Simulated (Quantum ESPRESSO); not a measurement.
**Angle-resolved view of the (110) face of zinc-blende InP (14-atom slab)**

Aim: the bands that angle-resolved photoemission would see on the (110) face of zinc-blende InP (14-atom slab), and the vacuum level. Spin–orbit coupling is left out of the bands unless a step names it.

Main program and level: Quantum ESPRESSO 7.5; DFT, PBEsol, plane waves, ultrasoft GBRV pseudopotentials, scalar-relativistic.

**1. Starting point**

The cell holds 14 atoms: 7 P and 7 In. Its edges and angles: a = 4.150 Å, b = 5.869 Å, c = 26.750 Å, α = 90.0°, β = 90.0°, γ = 90.0°. It derives from InP. How the cell was made: stoichiometric; both faces alike; atomic planes: 7. Regions: L1, 2 atoms (1 In and 1 P); L2, 2 atoms (1 P and 1 In); L3, 2 atoms (1 P and 1 In); mid, 2 atoms (1 In and 1 P); rest, 6 atoms (3 In and 3 P). Vacuum lies along c.

**2. Relaxation**

Levels and vacuum steps follow bond lengths, so the atoms are relaxed first. 6 atoms are held to stand for the bulk.

relax.in

```
&control
  calculation = 'relax'
  prefix = 'pes'
  outdir = './tmp'
  pseudo_dir = './pp'
  tprnfor = .true.
  nstep = 45
  forc_conv_thr = 0.00117
/
&system
  ibrav = 0
  nat = 14
  ntyp = 2
  ecutwfc = 40.0
  ecutrho = 200.0
  occupations = 'smearing'
  nbnd = 75
  smearing = 'fd'
  degauss = 0.00147
/
&electrons
  conv_thr = 8.4e-08
  mixing_beta = 0.3
  electron_maxstep = 120
  mixing_mode = 'local-TF'
/
&ions
/
ATOMIC_SPECIES
P 30.9738 p_pbesol_v1.5.uspp.F.UPF
In 114.8180 in_pbesol_v1.4.uspp.F.UPF
CELL_PARAMETERS angstrom
 4.150009699 0.000000000 0.000000000
 0.000000000 5.869000000 0.000000000
 0.000000000 0.000000000 26.750029096
ATOMIC_POSITIONS crystal
P 0.500000000 0.250000000 0.738318042
In 0.000000000 0.000000000 0.723364787
In 0.500000000 0.500000000 0.655140381
P 0.000000000 0.750000000 0.655140381
In 0.000000000 0.000000000 0.577570190 0 0 0
P 0.500000000 0.250000000 0.577570190 0 0 0
In 0.500000000 0.500000000 0.500000000 0 0 0
P 0.000000000 0.750000000 0.500000000 0 0 0
In 0.000000000 0.000000000 0.422429810 0 0 0
P 0.500000000 0.250000000 0.422429810 0 0 0
In 0.500000000 0.500000000 0.344859619
P 0.000000000 0.750000000 0.344859619
In 0.000000000 0.000000000 0.276635213
P 0.500000000 0.250000000 0.261681958
K_POINTS automatic
6 4 1 0 0 0
```

Launch:

```sh
OMP_NUM_THREADS=1 mpirun -n 4 pw.x -nk 2 -in relax.in > relax.out
```

Log:

```text
Program PWSCF v.7.5 starts

     This program is part of the open-source Quantum ESPRESSO suite
     for quantum simulation of materials; please cite
         "P. Giannozzi et al., J. Phys.:Condens. Matter 21 395502 (2009);
         "P. Giannozzi et al., J. Phys.:Condens. Matter 29 465901 (2017);
         "P. Giannozzi et al., J. Chem. Phys. 152 154105 (2020);
          URL
     in publications or presentations arising from this work. More details at

     Parallel version (MPI & OpenMP), running on       4 processor cores
     Number of MPI processes:                 4
     Threads/MPI process:                     1

     MPI processes distributed on     1 nodes
     22601 MiB available memory on the printing compute node when the environment starts

     Current dimensions of program PWSCF are:
     Max number of different atomic species (ntypx) = 10
     Max number of k-points (npk) =  40000
     Max angular momentum in pseudopotentials (lmaxx) =  4
     Message from routine setup:
     using ibrav=0 with symmetry is DISCOURAGED, use correct ibrav instead

     K-points division:     npool     =       2
     R & G space division:  proc/nbgrp/npool/nimage =       2
     Subspace diagonalization in iterative solution of the eigenvalue problem:
     a serial algorithm will be used

     Parallelization info
     --------------------
     sticks:   dense  smooth     PW     G-vecs:    dense   smooth      PW
     Min         689     554    160               105001    75184   11757
     Max         690     557    161               105016    75189   11760
     Sum        1379    1111    321               210017   150373   23517

     Using Slab Decomposition

     bravais-lattice index     =            0
     lattice parameter (alat)  =       7.8424  a.u.
     unit-cell volume          =    4396.7734 (a.u.)^3
     number of atoms/cell      =           14
     number of atomic types    =            2
     number of electrons       =       126.00
     number of Kohn-Sham states=           75
     kinetic-energy cutoff     =      40.0000  Ry
     charge density cutoff     =     200.0000  Ry
     scf convergence threshold =      8.4E-08
     mixing beta               =       0.3000
     number of iterations used =            8  local-TF  mixing
     energy convergence thresh.=      1.0E-04
     force convergence thresh. =      1.2E-03
     Exchange-correlation= SLA  PW   PSX  PSC
                           (   1   4  10   8   0   0   0)
     nstep                     =           45

     celldm(1)=   7.842382  celldm(2)=   0.000000  celldm(3)=   0.000000
     celldm(4)=   0.000000  celldm(5)=   0.000000  celldm(6)=   0.000000

     crystal axes: (cart. coord. in units of alat)
               a(1) = (   1.000000   0.000000   0.000000 )
[...]
k =-0.5000 0.1768 0.0000 ( 18826 PWs)   bands (ev):

[...]
k =-0.5000-0.3536 0.0000 ( 18844 PWs)   bands (ev):

[...]
the Fermi energy is     1.8294 ev

!    total energy              =   -1040.68891203 Ry
[...]
smearing contrib. (-TS)   =      -0.00000000 Ry
     internal energy E=F+TS    =   -1040.68891203 Ry

     The total energy is F=E-TS. E is the sum of the following terms:
     one-electron contribution =   -4608.29119782 Ry
     hartree contribution      =    2364.06218597 Ry
     xc contribution           =    -302.69173177 Ry
     ewald contribution        =    1506.23183159 Ry

     convergence has been achieved in  12 iterations

[...]
Forces acting on atoms (cartesian axes, Ry/au):

[...]
atom   13 type  2   force =     0.00000000   -0.01169223    0.02585377
     atom   14 type  1   force =     0.00000000    0.01126314   -0.01335467

     Total force =     0.052603     Total SCF correction =     0.000293
     Energy error            =      4.8E-03 Ry
     Gradient error          =      2.6E-02 Ry/Bohr

     number of scf cycles    =   6
     number of bfgs steps    =   5

     energy             old  =   -1040.6840741471 Ry
     energy             new  =   -1040.6889120254 Ry

     CASE: energy            _new < energy            _old

     new trust radius        =       0.1358483976 bohr
     new conv_thr            =       0.0000000186 Ry

ATOMIC_POSITIONS (crystal)
[...]
In               0.0000000000        0.0000000000        0.4224298100    0   0   0
P                0.5000000000        0.2500000000        0.4224298100    0   0   0
[...]
In               0.0000000000        0.0463336393        0.2811125738
P                0.5000000000        0.2585498961        0.2581709659

     XML data file
     NEW-OLD atomic charge density approx. for the potential

[...]
per-process dynamical memory:   200.5 Mb

     Self-consistent Calculation

[...]
total energy              =   -1040.69411866 Ry
     estimated scf accuracy    <       0.00000007 Ry

     iteration # 13     ecut=    40.00 Ry     beta= 0.30
     Davidson diagonalization with overlap
     ethr =  5.88E-11,  avg # of iterations =  5.1

     negative rho (up, down):  3.540E-04 0.000E+00

     total cpu time spent up to now is     1312.0 secs

     total energy              =   -1040.69411879 Ry
     estimated scf accuracy    <       0.00000002 Ry

     iteration # 14     ecut=    40.00 Ry     beta= 0.30
     Davidson diagonalization with overlap
     ethr =  1.87E-11,  avg # of iterations =  3.4

     negative rho (up, down):  3.540E-04 0.000E+00

     total cpu time spent up to now is     1324.3 secs

     End of self-consistent calculation

          k = 0.0000 0.0000 0.0000 ( 18797 PWs)   bands (ev):

[...]
k = 0.0000 0.1768 0.0000 ( 18756 PWs)   bands (ev):

[...]
4.7195   5.3267   5.3814

          k = 0.0000-0.3536 0.0000 ( 18754 PWs)   bands (ev):

[...]
0.2854   0.3387   0.3903   0.4402   0.4648   0.7027   0.7831   2.8086
     2.8953   3.3421   3.3513   3.7158   3.7202   3.9834   4.2918   4.6480
     4.7600   5.2019   5.2429
```

Wall time 33 min (4 MPI ranks of Arm Neoverse V1, shared host).

The run was cut off at its time limit.

(Part 1 of 4 ends here.)

[Logs are printed without paths, hosts, clocks, repeated set-up lines and the standing remarks that a program may print on its own settings, such as how far it seeks lower states.]

[Hosts, paths, dates, database ids (printed as entryN), source tags and the programs' standing remarks are cut or masked in the printed files.]

[Maps of the electrostatic potential energy from the unnamed code leave out the sawtooth potential of an applied field or a dipole correction, so their vacuum need not be flat; work functions include it.]
